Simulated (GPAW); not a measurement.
# H/Cu(111): work function by functional and basis, part 2 of 2

Aim: the work function of both faces of H/Cu(111), and its spread over functionals and bases.

GPAW 26.7.0; GPAW, PAW setups; slab in vacuum, relaxation (the session's first sound run).

So far, upper work function (eV): step 2 (relaxing the atoms, PBE, GPAW) 5.43; step 5 (self-consistent run: xc = "vdW-DF2", GPAW, PAW setups, GPAW) 6.09; step 6 (OptPBE vdW: xc = "optPBE-vdW", GPAW, PAW setups, GPAW) 5.76; step 7 (self-consistent run: xc = "revPBE") 5.38; step 8 (self-consistent run: xc = "RPBE") 5.40.

**9. Real-space grid: mode = "fd"**

A real-space grid is a second complete basis, so it checks the plane-wave result.

The input, run.py:

```python
import json
import numpy as np
from ase import Atoms
from gpaw import GPAW

slab = Atoms(
    ['Cu', 'Cu', 'Cu', 'Cu', 'H'],
    positions=[
        [0.00000, 0.00000, 8.00000],
        [1.27633, 0.73689, 10.08423],
        [2.55266, 1.47378, 12.18960],
        [0.00000, -0.00000, 14.31454],
        [-0.00000, -0.00000, 15.82219]],
    cell=[[2.55266, 0.0, 0.0], [1.27633, 2.21066, 0.0], [0.0, 0.0, 23.8827]],
    pbc=[True, True, False])

slab.calc = GPAW(mode='fd', h=0.18, xc='PBE', kpts={'size': (14, 14, 1), 'gamma': True},
                 occupations={'name': 'fermi-dirac', 'width': 0.1}, nbands='160%',
                 convergence={'density': 1e-05}, maxiter=200,
                 poissonsolver={'dipolelayer': 'xy'},
                 symmetry={'tolerance': 1e-3}, txt='slab.txt')
result = {}
energy = slab.get_potential_energy()
fermi = slab.calc.get_fermi_level()
v = slab.calc.get_electrostatic_potential().mean((0, 1)) - fermi
n = slab.calc.get_pseudo_density().mean((0, 1))
L = slab.cell[2, 2]
z = np.arange(len(v)) * L / len(v)
low, high = slab.positions[:, 2].min(), slab.positions[:, 2].max()
below, above = np.interp([low - 5.8, high + 5.8], z, v)
slopes = [np.interp(x, z, np.gradient(v, z)) for x in (low - 5.8, high + 5.8)]
eps = np.array([[slab.calc.get_eigenvalues(k, s) for k in range(len(slab.calc.get_ibz_k_points()))]
                for s in range(slab.calc.get_number_of_spins())]) - fermi
top, bottom = eps[eps < 0].max(), eps[eps > 0].min()
dipole = slab.get_dipole_moment()[2]
print(f'energy {energy:.4f} eV, Fermi level {fermi:.4f} eV, dipole {dipole:.5f} e A')
print(f'potential 5.8 A off the faces, from the Fermi level: lower {below:.4f} eV, upper {above:.4f} eV')
print(f'slope of the potential there: lower {slopes[0]:.5f}, upper {slopes[1]:.5f} eV/A')
print(f'nearest levels on the mesh: {top:.4f} and {bottom:.4f} eV')
print('magnetic moment', round(slab.get_magnetic_moment(), 3))
result.update(energy=energy, fermi=fermi, dipole=dipole, below=below, above=above, slopes=slopes, edges=[top, bottom],
              z=z.tolist(), v=v.tolist(), n=n.tolist(), positions=slab.positions.tolist(),
              forces=slab.get_forces(apply_constraint=False).tolist(), moments=slab.get_magnetic_moments().tolist())
json.dump(result, open('result.json', 'w'))
```

Started as:

```sh
$ OMP_NUM_THREADS=1 OPENBLAS_NUM_THREADS=1 python run.py
```

The job ended after 4.4 min (1 thread of Arm Neoverse V2, shared host; peak memory 0.56 GiB).

This step gave:

```yaml
dipole_along_the_normal: -0.01790 e·Å
levels_nearest_the_fermi_level_on_the_mesh: -0.01616, 0.1173 eV from the Fermi level
upper_work_function: 5.434 eV
lower_work_function: 4.844 eV
```

The upper face's work function is 5.434 eV, against 5.429 eV in the first plane-wave PBE run at this geometry.

**10. Atomic orbitals: mode = "lcao"**

Atom-centred orbitals end a few angstrom from the surface, which tests how much the density's tail matters.

run.py, as its differences from that of step 9:

```diff
@@ -16,4 +16,4 @@
 
-slab.calc = GPAW(mode='fd', h=0.18, xc='PBE', kpts={'size': (14, 14, 1), 'gamma': True},
-                 occupations={'name': 'fermi-dirac', 'width': 0.1}, nbands='160%',
+slab.calc = GPAW(mode='lcao', basis='dzp', h=0.18, xc='PBE', kpts={'size': (14, 14, 1), 'gamma': True},
+                 occupations={'name': 'fermi-dirac', 'width': 0.1}, nbands='120%',
                  convergence={'density': 1e-05}, maxiter=200,
```

Wall time 2.2 min (1 thread); peak memory 0.22 GiB.

Numbers from this step:

```yaml
dipole_along_the_normal: -0.03441 e·Å
levels_nearest_the_fermi_level_on_the_mesh: -0.07541, 0.01309 eV from the Fermi level
upper_work_function: 5.499 eV
lower_work_function: 4.379 eV
```

The electrostatic potential energy of an electron (without an applied field's), less the Fermi level, planar mean oscillates, so the rows of the table below give means over windows of 1 Å about each position, cut where the curve ends. Its maxima inside the range that stand out by 2 % of the span (Å: eV): 9.0: -0.204, 11.1: -0.0335, 13.2: -0.0509, 15.5: 1.89. Its minima: 8.0: -18.8, 10.0: -19.0, 12.2: -19.0, 14.3: -19.1, 15.8: 0.498.

Electrostatic potential energy of an electron (without an applied field's), less the Fermi level, planar mean against z; means over each step:

```tsv
z (Å)	electrostatic potential energy of an electron (without an applied field's), less the Fermi level, planar mean (eV)
0	4.43
1	4.38
2	4.38
3	4.38
4	4.38
5	4.37
6	4.11
7	0.327
8	-14.1
9	-2.17
10	-14.1
11	-2.40
12	-13.3
13	-3.35
14	-11.8
15	-4.21
16	2.29
17	5.26
18	5.50
19	5.50
20	5.50
21	5.50
22	5.50
23	5.50
```

The upper face's work function is 5.499 eV, against 5.429 eV in the first plane-wave PBE run at this geometry.

**11. Cost and result by level**

Times are for 1 thread of Arm Neoverse V2, shared host. The series side by side:

```tsv
no.	run	upper work function (eV)	lower work function (eV)	time	memory (GiB)
1	pw	5.429	4.848	1.8 min	0.22
2	LDA	5.470	5.210	93 s	0.22
3	vdW DF2	6.091	5.165	2.2 min	0.35
4	optPBE vdW	5.763	4.991	1.7 min	0.35
5	revPBE	5.383	4.698	2 min	0.23
6	RPBE	5.396	4.673	1.9 min	0.23
7	fd	5.434	4.844	4.4 min	0.56
8	lcao	5.499	4.379	2.2 min	0.22
```

**12. Side by side**

Results and costs are gathered.

This step: comparison of work functions, dipole and cost (GPAW 26.7.0).

Ladder, by row:

```tsv
step	code	work function, upper (eV)	work function, lower (eV)	dipole (e Å)	wall time (s)	peak memory (GiB)	threads
pw	GPAW	5.429	4.848	-0.01774	108.2	0.22	1
LDA	GPAW	5.47	5.21	-0.007724	93.11	0.22	1
vdW-DF2	GPAW	6.091	5.165	-0.0285	129.1	0.35	1
optPBE-vdW	GPAW	5.763	4.991	-0.0237	104.1	0.35	1
revPBE	GPAW	5.383	4.698	-0.02101	122.4	0.23	1
RPBE	GPAW	5.396	4.673	-0.02218	113.2	0.23	1
fd	GPAW	5.434	4.844	-0.0179	266	0.56	1
lcao	GPAW	5.499	4.379	-0.03441	131.9	0.22	1
```

**13. Summary of results**

| Property | Result |
| --- | --- |
| work function, upper and lower face | 5.429 and 4.848 eV |
| dipole along the normal | -0.0177 e Å |

In words: With plane waves and PBE the work function is 5.43 eV on the upper face and 4.85 eV on the lower. The two faces differ by 0.58 eV, the step that the slab's dipole makes (e p/(ε0 A) gives 0.57 eV), so the dipole layer is needed. Over the sound runs of the table the upper face's work function spans 5.383 (revPBE) to 6.091 eV (vdW-DF2). The cell of 5.64 Å² holds one H, started on one chosen site; other sites and coverages weren't tried. The in-plane lattice was kept as typed, which isn't the functional's own and leaves some strain; spin-orbit coupling and temperature are left out.

[Logs are printed without paths, hosts, clocks, repeated set-up lines and the standing remarks that a program may print on its own settings, such as how far it seeks lower states.]

[Hosts, paths, dates, database ids (printed as entryN), source tags and the programs' standing remarks are cut or masked in the printed files.]
